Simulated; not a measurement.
## How many bands does the GW gap of HfS2/HfS2 (1T multilayer) need?

Wanted: a G0W0 gap for HfS2/HfS2 (1T multilayer) that is converged in bands and cutoff, or an estimate of the limit.

Calculated with an electronic-structure code; G0W0 on PBE, plane waves, PAW; PAW set soft_1.

### Step 1. The starting structure

The cell holds 6 atoms: 2 Hf and 4 S. Its edges and angles: a = 3.617 Å, b = 3.617 Å, c = 40.600 Å, α = 90.0°, β = 90.0°, γ = 120.0°. Regions: layer 1 (HfS2), 3 atoms (1 Hf and 2 S); layer 2 (HfS2), 3 atoms (1 Hf and 2 S). Vacuum lies along c.

The structure was relaxed with PBE-D3(BJ). The runs that relaxed it are not among those shown. Spin-orbit coupling is left out unless a step names it. The Coulomb interaction is cut off across the vacuum.

### Step 2. 244 empty bands, screening to 38 eV

Now the one-shot GW correction: screening in the RPA, then the self-energy of the levels asked for. This step takes PAW set soft_1 files.

File input.yaml:

```yaml
crystal:
  lattice:
    - [3.616616676, 0.0, 0.0]
    - [-1.808308338, 3.1320819172, 0.0]
    - [0.0, 0.0, 40.6]
  atoms:
    - { symbol: Hf, position: [0.0, 0.0, 0.4287755738] }
    - { symbol: S, position: [0.3333333333, 0.6666666667, 0.4645419656] }
    - { symbol: S, position: [0.6666666667, 0.3333333333, 0.3929381299] }
    - { symbol: Hf, position: [0.0, 0.0, 0.5712244262] }
    - { symbol: S, position: [0.3333333333, 0.6666666667, 0.6070618701] }
    - { symbol: S, position: [0.6666666667, 0.3333333333, 0.5354580344] }
  periodic: [true, true, false]
kpoints:
  mp_grid: { grid: [6, 6, 1] }
hamiltonian:
  xc: pbe
  pseudopotentials: { kind: paw, paw: { folder: soft_1 } }
scf:
  occupations: { method: fixed }
gw:
  n_empty_bands: 244
  ecut_chi: 38
  qp_bands: [v2, c2]
  qp_kpoints: band_edges
  screening: { model: contour_deformation }
```

On the command line:

```sh
$ dft run input.yaml --threads 3 --pin off --max-ram 92160MiB --backend cuda --events-out ev --progress --plain --runs-dir out --devices 1 --max-vram 13GiB
```

Numbers of over 12 decimals in the logs are rounded to 6 here.

What it wrote:

```text
GPUs: using 1 of 1 available (devices: 1).
Engine: dft, x86_64-unknown-linux-gnu
Pseudopotentials: kind: paw
Pseudopotential: Hf, paw, valence charge 26, recommended cutoff 420 eV (normal), soft_1/Hf.paw
Pseudopotential: S, paw, valence charge 6, recommended cutoff 420 eV (normal), soft_1/S.paw
Functional definition: PBE
  parameter kappa = 0.804
  parameter beta = 0.066725
  exchange = pbe_x(kappa = kappa, mu = beta*pi^2/3)
  correlation = pbe_c(beta = beta)
device memory: the entry about to start is reckoned to put 4.4 GiB on a device that reports 51.1 GiB free (of which the cap on the GPU budget leaves the run 13.0 GiB)
GPU FFT provider: cuFFT
GPU libraries: cuBLAS 13.8.2, cuFFT 12.4.0, cuSOLVER 12.3.4
Crystal: 6 atoms, lattice volume = 459.898 Å³
Basis set: ecut = 420 eV, 8871 PW (Γ)
Bands: 46, of which v1, the nominal top of the filled ones, is band 38 counted from 1 (37 counted from 0)
Symmetry: 12 space group operations
Space group: P-3m1 (ITA 164), of the structure as read, at distance tolerance 7.7e-5 Å
k-points: 7 of 36
Non-local potential: Hf, projectors of the file, l = 0: 3, l = 1: 2, l = 2: 2, l = 3: 3
Non-local potential: S, projectors of the file, l = 0: 2, l = 1: 2, l = 2: 1
PAW form: soft (Blöchl's): semilocal exchange-correlation on the pseudo side does not see the compensation charge
PAW one-centre angular grid: Hf, 590 points (default); XC on 64 Gauss nodes
PAW one-centre angular grid: S, 110 points (default); XC on 64 Gauss nodes
Initial density: superposition of atomic densities (neutral atoms: chi_scale 0, normalization atom)
Initial wavefunctions: pseudopotential atomic-orbital guess
GPU buffer pool allocated for 180000 grid points (all kernels)
GPU transforms: local potential and band sums: pruned to the plane-wave sphere, on 25×25×270
Functional: x = pbe(κ = 0.804, μ = 0.219515), c = pbe(β = 0.066725)
SCF iter   1: F=—  HF=-35063.762370 eV  |F-HF|=—  |Δ(HF+E_count)|=         —  Δρ=2.84e-2  dr2=5.95e0  ethr=3.10e-3  ⟨swp⟩=7.0  Hψ=1566  notcnv=0  defer=39
preconditioner: auto → Resta (q_TF=auto, 2.021 Å⁻¹)  ε∞=2.3  [insulator: Δε(μ)=2.102 eV  Ē_g=11.602 eV  n_scr=44 (ndim 8)  ℏωp=13.4 eV  f_vac=0.699  ε∞_Penn≈2.3  vacuum switching on, ρ_ref=9.8e-3 e/Å³]
SCF iter   2: F=—  HF=-35062.115223 eV  |F-HF|=—  |Δ(HF+E_count)|=    1.65e0  Δρ=1.11e-2  dr2=6.61e-1  ethr=3.10e-3  ⟨swp⟩=4.3  Hψ=785  notcnv=0  defer=37
SCF iter   3: F=—  HF=-35062.009864 eV  |F-HF|=—  |Δ(HF+E_count)|=   1.05e-1  Δρ=5.63e-3  dr2=1.32e-1  ethr=8.69e-4  ⟨swp⟩=3.4  Hψ=747  notcnv=0  defer=40
SCF iter   4: F=—  HF=-35062.010176 eV  |F-HF|=—  |Δ(HF+E_count)|=   3.12e-4  Δρ=2.48e-3  dr2=1.75e-2  ethr=1.74e-4  ⟨swp⟩=3.3  Hψ=607  notcnv=0  defer=42
SCF iter   5: F=—  HF=-35062.014113 eV  |F-HF|=—  |Δ(HF+E_count)|=   3.94e-3  Δρ=6.09e-4  dr2=7.09e-3  ethr=2.30e-5  ⟨swp⟩=3.9  Hψ=737  notcnv=0  defer=42
SCF iter   6: F=—  HF=-35062.012641 eV  |F-HF|=—  |Δ(HF+E_count)|=   1.47e-3  Δρ=2.97e-4  dr2=1.83e-3  ethr=9.33e-6  ⟨swp⟩=4.1  Hψ=636  notcnv=0  defer=42
SCF iter   7: F=—  HF=-35062.012380 eV  |F-HF|=—  |Δ(HF+E_count)|=   2.62e-4  Δρ=1.25e-4  dr2=7.27e-5  ethr=2.41e-6  ⟨swp⟩=3.1  Hψ=577  notcnv=0  defer=42
SCF iter   8: F=—  HF=-35062.012407 eV  |F-HF|=—  |Δ(HF+E_count)|=   2.77e-5  Δρ=5.38e-5  dr2=1.11e-5  ethr=9.56e-8  ⟨swp⟩=3.1  Hψ=759  notcnv=0  defer=42
SCF iter   9: F=—  HF=-35062.012416 eV  |F-HF|=—  |Δ(HF+E_count)|=   8.65e-6  Δρ=1.72e-5  dr2=9.33e-7  ethr=1.46e-8  ⟨swp⟩=3.0  Hψ=637  notcnv=0  defer=42
SCF iter  10: F=—  HF=-35062.012416 eV  |F-HF|=—  |Δ(HF+E_count)|=   6.97e-8  Δρ=6.10e-6  dr2=1.26e-7  ethr=1.23e-9  ⟨swp⟩=3.3  Hψ=773  notcnv=0  defer=42
SCF iter  11: F=-35062.012416 eV  HF=-35062.012416 eV  |F-HF|=5.02e-9  |Δ(HF+E_count)|=   5.47e-8  Δρ=1.31e-6  dr2=1.01e-8  ethr=1.32e-10  ⟨swp⟩=22.4  Hψ=1790  notcnv=0
SCF 1 converged in 11 iterations: F = -35062.012416 eV  dr2 = 1.01e-8
  greatest PAW one-centre occupation: 0.999 electrons in one spin orbital (limit 2), on the Hf atom at site 3 (counted from 0), in its partial waves of l = 0
device memory: the entry about to start is reckoned to put 5.5 GiB (of the 5.5 GiB reckoned in all, the device holds 0.1 GiB already) on a device that reports 52.6 GiB free (of which the cap on the GPU budget leaves the run 12.9 GiB)
NSCF: frozen V_eff on 7 k-points
the band table was solved once the SCF had ended and its energy, with any forces and stress, was formed, with the checks that follow a solve (1824 applications of the Hamiltonian). They found nothing against the state; the energy, forces and stress were not computed again (output.eigenvalues in the input reference)
device memory: the entry about to start is reckoned to put 5.0 GiB on a device that reports 52.1 GiB free (of which the cap on the GPU budget leaves the run 13.0 GiB)
NSCF: frozen V_eff on 7 k-points
G₀W₀ screening: q 1/7
[... further progress lines ...]
SCF converged after 11 iterations
Free energy (F): -35062.012416 eV
Harris-Foulkes:  -35062.012416 eV  (|F-HF|=5.02e-9)
Internal energy: -35062.012416 eV  (E = F + TS)
E sigma→0 (E₀):  -35062.012416 eV
Fermi energy:    -6.320557 eV
--- Per-component energies (eV) ---
  E_band       = -1580.692374
  E_kinetic    = 1232.901124
  E_local      = -324772.496442  (includes V_loc(G=0)·N_el)
  E_nonlocal   = 260.165323
  E_hartree    = 161347.964469
  E_xc         = -888.015676
  E_vxc        = -839.398143  (∫ρ·V_xc dr)
  E_paw        = -17829.693507  (= ΣΔE_a)
  E_vpaw       = -157.808302  (= ΣTr[D̂ρ^β])
  E_aug_tail   = 0.000164  (compensation charges beyond the density's cutoff)
  E_ewald      = 145587.162130
  E_smearing   = -0.000000  (= −TS)
  E_closure    = 0.000000  (closes the sum)
  Σ components = -35062.012416   (vs F -35062.012416, Δ=0.00e0)
--- Band table (eV; the first three rows and the last of 7) ---
  k-point 0: bands = [... 34 lower, -6.4060, -6.4060, -6.3206, -6.3206, -4.3107, -4.3107, -4.2834, -4.2834, ... 4 higher]
  k-point 1: bands = [... 34 lower, -7.0803, -7.0085, -6.8931, -6.5506, -4.4491, -4.4261, -3.5250, -3.5141, ... 4 higher]
  k-point 2: bands = [... 34 lower, -7.5052, -7.4747, -7.3372, -7.0428, -4.9864, -4.9189, -2.6256, -2.5731, ... 4 higher]
  k-point 6: bands = [... 34 lower, -8.3465, -8.1517, -8.1517, -8.0210, -3.5916, -3.4826, -2.8496, -2.8496, ... 4 higher]
--- G₀W₀: contour deformation, 7 samples at zero and on the imaginary axis and 1 off it, 36 q-points, 244 empty bands' worth ---
  eigenvalues of the whole cell's RPA ε∞ on this k-mesh (on a slab, of 1 + 4πα/V) = 1.2271, 4.1363, 4.1363; static W/v taken at q = 0 is 0.413635
  bands read: the sum over 282 bands ends inside a degenerate multiplet in 1 slot, whose members it reads at an even weight; the widest, k=6: bands 282 to 284 (counted from 1) at 1/3 each
  gw.qp_kpoints: band_edges: 4 of 7 stored k-points solved, in 1 pass; an edge of the gap read off the rows below is read off those points alone
    valence top: of the k-points left out ik 4 came nearest to being solved in a further pass, in band 38 (counted from 1, as in the quasiparticle table): it holds the edge there only if its correction is more favourable than any solved in that band by at least 0.575 eV; those differ by 0.133 eV
    conduction bottom: of the k-points left out ik 5 came nearest to being solved in a further pass, in band 39 (counted from 1, as in the quasiparticle table): it holds the edge there only if its correction is more favourable than any solved in that band by at least 0.885 eV; those differ by 0.153 eV
    ik  band        ε_KS         Σx   Σc(E_QP)       V_xc       Z   E_QP_lin       E_QP  E_QP is
     0    37     -6.3206   -18.6553     2.1666   -16.3849  0.7448    -6.4246    -6.4244  root
     0    38     -6.3206   -18.6553     2.1666   -16.3849  0.7448    -6.4246    -6.4244  root
     0    39     -4.3107   -10.7408    -4.1954   -15.8693  0.7463    -3.3463    -3.3776  root
     0    40     -4.3107   -10.7408    -4.1954   -15.8693  0.7463    -3.3463    -3.3776  root
     1    37     -6.8931   -18.1711     2.1028   -15.9265  0.7399    -7.0355    -7.0350  root
     1    38     -6.5506   -18.1255     2.3185   -15.6517  0.7368    -6.7065    -6.7059  root
     1    39     -4.4491   -10.4582    -3.9623   -15.2927  0.7482    -3.5505    -3.5768  root
     1    40     -4.4261   -10.4575    -3.9945   -15.3287  0.7469    -3.5224    -3.5494  root
     2    37     -7.3372   -18.4049     2.4481   -15.7398  0.7344    -7.5557    -7.5541  root
     2    38     -7.0428   -18.1673     2.4835   -15.4885  0.7301    -7.2393    -7.2381  root
     2    39     -4.9864   -10.0675    -3.6871   -14.5547  0.7521    -4.1665    -4.1862  root
     2    40     -4.9189   -10.2427    -3.6361   -14.6908  0.7510    -4.0864    -4.1068  root
     3    37     -7.3695   -18.1400     2.6081   -15.2919  0.7263    -7.6114    -7.6095  root
     3    38     -7.3365   -18.6634     2.6100   -15.8162  0.7344    -7.5754    -7.5736  root
     3    39     -5.1812   -10.2197    -3.5062   -14.5061  0.7521    -4.3830    -4.4009  root
     3    40     -5.1078   -10.3718    -3.4672   -14.6338  0.7512    -4.2940    -4.3129  root
```

It took 20 s on 1 × NVIDIA H100 80GB HBM3 (shared by 6 runs) with 3 threads of AMD EPYC 7R13 (Zen 3), shared host; peak memory 1.6 GiB; 26 s of CPU time.

This step gave:

- bands summed: 282
- plane waves in the screening matrix: 227
- q-points in the mesh: 36
- G0W0 gap on the mesh: 2.023 eV
- k of the valence top: 0, 0, 0
- k of the conduction bottom: 0, -0.5, 0
- starting gap on the mesh: 1.139 eV
- Z at the valence top: 0.7448
- Z at the conduction bottom: 0.7521
- least direct G0W0 gap on the computed points: 3.047 eV

The gap on the mesh goes from 1.14 eV to 2.02 eV, a correction of +0.88 eV. Between the two edge states, bare exchange in place of the xc potential would open the gap by 6.56 eV, and correlation takes back 5.67 eV.

### Step 3. 611 empty bands, screening to 70 eV

Another rung: the empty bands reach about as high as the screening cutoff, so the two stay in balance.

input.yaml: that of step 2 with these lines changed.

```diff
@@ -20,5 +20,6 @@
   occupations: { method: fixed }
+  convergence: { dr2_threshold: 1.0e-10 }
 gw:
-  n_empty_bands: 244
-  ecut_chi: 38
+  n_empty_bands: 611
+  ecut_chi: 70.0
   qp_bands: [v2, c2]
```

What it wrote:

```text
GPUs: using 1 of 1 available (devices: 1).
[...]
GPU FFT provider: cuFFT
GPU libraries: cuBLAS 13.8.2, cuFFT 12.4.0, cuSOLVER 12.3.4
Crystal: 6 atoms, lattice volume = 459.898 Å³
Basis set: ecut = 420 eV, 8871 PW (Γ)
Bands: 46, of which v1, the nominal top of the filled ones, is band 38 counted from 1 (37 counted from 0)
Symmetry: 12 space group operations
[...]
k-points: 7 of 36
[...]
GPU buffer pool allocated for 180000 grid points (all kernels)
[...]
SCF iter   1: F=—  HF=-35063.762370 eV  |F-HF|=—  |Δ(HF+E_count)|=         —  Δρ=2.84e-2  dr2=5.95e0  ethr=3.10e-3  ⟨swp⟩=7.0  Hψ=1566  notcnv=0  defer=39
[...]
SCF iter  14: F=-35062.012416 eV  HF=-35062.012416 eV  |F-HF|=4.87e-10  |Δ(HF+E_count)|=  6.55e-11  Δρ=5.13e-8  dr2=1.21e-11  ethr=1.00e-12  ⟨swp⟩=3.6  Hψ=871  notcnv=0
SCF 1 converged in 14 iterations: F = -35062.012416 eV  dr2 = 1.21e-11
[...]
NSCF: frozen V_eff on 7 k-points
[...]
G₀W₀ screening: q 1/7
[... further progress lines ...]
SCF converged after 14 iterations
Free energy (F): -35062.012416 eV
[...]
Internal energy: -35062.012416 eV  (E = F + TS)
E sigma→0 (E₀):  -35062.012416 eV
Fermi energy:    -6.320521 eV
[...]
--- Band table (eV; the first three rows and the last of 7) ---
  k-point 0: bands = [... 34 lower, -6.4059, -6.4059, -6.3205, -6.3205, -4.3107, -4.3107, -4.2834, -4.2834, ... 4 higher]
  k-point 1: bands = [... 34 lower, -7.0803, -7.0085, -6.8931, -6.5506, -4.4491, -4.4261, -3.5250, -3.5141, ... 4 higher]
  k-point 2: bands = [... 34 lower, -7.5051, -7.4747, -7.3372, -7.0428, -4.9864, -4.9189, -2.6256, -2.5731, ... 4 higher]
  k-point 6: bands = [... 34 lower, -8.3465, -8.1517, -8.1517, -8.0209, -3.5916, -3.4826, -2.8496, -2.8496, ... 4 higher]
[...]
0    37     -6.3205   -18.6552     1.8642   -16.3849  0.7359    -6.7310    -6.7267  root
     0    38     -6.3205   -18.6552     1.8642   -16.3849  0.7359    -6.7310    -6.7267  root
     0    39     -4.3107   -10.7408    -4.4539   -15.8693  0.7401    -3.6208    -3.6361  root
     0    40     -4.3107   -10.7408    -4.4539   -15.8693  0.7401    -3.6208    -3.6361  root
     1    37     -6.8931   -18.1711     1.8217   -15.9265  0.7318    -7.3211    -7.3160  root
     1    38     -6.5506   -18.1255     2.0414   -15.6517  0.7276    -6.9884    -6.9830  root
     1    39     -4.4491   -10.4582    -4.2105   -15.2927  0.7420    -3.8127    -3.8252  root
     1    40     -4.4261   -10.4575    -4.2434   -15.3287  0.7407    -3.7854    -3.7984  root
[...]
3    37     -7.3695   -18.1399     2.3544   -15.2918  0.7175    -7.8720    -7.8631  root
     3    38     -7.3365   -18.6633     2.3376   -15.8162  0.7264    -7.8546    -7.8460  root
     3    39     -5.1812   -10.2197    -3.7382   -14.5062  0.7460    -4.6248    -4.6330  root
     3    40     -5.1078   -10.3718    -3.7041   -14.6338  0.7448    -4.5412    -4.5498  root
```

Run time: 36 s. Hardware: 1 × NVIDIA H100 80GB HBM3 (shared by 6 runs) with 3 threads; peak memory 2.4 GiB.

Numbers from this step:

```
bands summed                                 : 649
plane waves in the screening matrix          : 661
q-points in the mesh                         : 36
G0W0 gap on the mesh                         : 2.094 eV
k of the valence top                         : 0, 0, 0
k of the conduction bottom                   : 0, -0.5, 0
starting gap on the mesh                     : 1.139 eV
Z at the valence top                         : 0.7359
Z at the conduction bottom                   : 0.7460
least direct G0W0 gap on the computed points : 3.081 eV
```

Against the run with 6×6×1 mesh, 244 empty bands, screening to 38 eV, PAW set soft_1 files, the gap moves by +0.07 eV.

### Step 4. The runs together

Times are wall times on 1 × NVIDIA H100 80GB HBM3 (shared by 6 runs) with 3 threads of AMD EPYC 7R13 (Zen 3), shared host, good to a factor of about two.

| mesh | files | frequency | bands summed | cutoff (eV) | start (eV) | G0W0 (eV) | time | host memory (GiB) |
| --- | --- | --- | --- | --- | --- | --- | --- | --- |
| 6×6×1 | PAW set soft_1 | contour deformation | 282 | 38 | 1.139 | 2.023 | 20 s | 1.6 |
| 6×6×1 | PAW set soft_1 | contour deformation | 649 | 70 | 1.139 | 2.094 | 36 s | 2.4 |

How the two edges are built up, in eV (the quasiparticle level is the starting level plus Σx plus Σc less Vxc):

| run | edge | start | Σx | Σc | Vxc | Z | QP |
| --- | --- | --- | --- | --- | --- | --- | --- |
| 282 bands | valence top | -6.32 | -18.66 | 2.17 | -16.38 | 0.74 | -6.42 |
| 282 bands | conduction bottom | -5.18 | -10.22 | -3.51 | -14.51 | 0.75 | -4.40 |
| 649 bands | valence top | -6.32 | -18.66 | 1.86 | -16.38 | 0.74 | -6.73 |
| 649 bands | conduction bottom | -5.18 | -10.22 | -3.74 | -14.51 | 0.75 | -4.63 |

### Step 5. Summary of results

- 282 bands, 38 eV: 2.023 eV
- 649 bands, 70 eV: 2.094 eV
- estimated limit in bands and cutoff: 2.15 eV
- mesh and start: 6×6×1, PBE

A line in one over the bands through the two rungs gives 2.15 eV, +0.05 eV from the top rung; with two points alone it is an unchecked estimate. The rungs stand 0.12 eV (282 bands) and 0.05 eV (649 bands) from it. From 282 to 649 bands the gap moves by +0.07 eV. Σc changes by −0.30 eV at the valence top and −0.23 eV at the conduction bottom, so the levels themselves move more than the gap between them. The mesh in the plane is coarse for a sheet; gap and any exciton binding can still move on denser ones. The many-body steps are scalar-relativistic: spin-orbit coupling is not in them.

[Paths, hosts, dates, memory and timing lines, banners, echoed tables and standing remarks are left out of the program output.]

[Logs are printed without paths, hosts, clocks, repeated set-up lines and the standing remarks that a program may print on its own settings, such as how far it seeks lower states.]

[Runs of the session that timed out or met a known fault of the program may be left out.]

[Cells called generated may have been cut or substituted from an entry of the Crystallography Open Database or the Materials Project.]

[Hosts, paths, dates, database ids (printed as entryN), source tags and the programs' standing remarks are cut or masked in the printed files.]
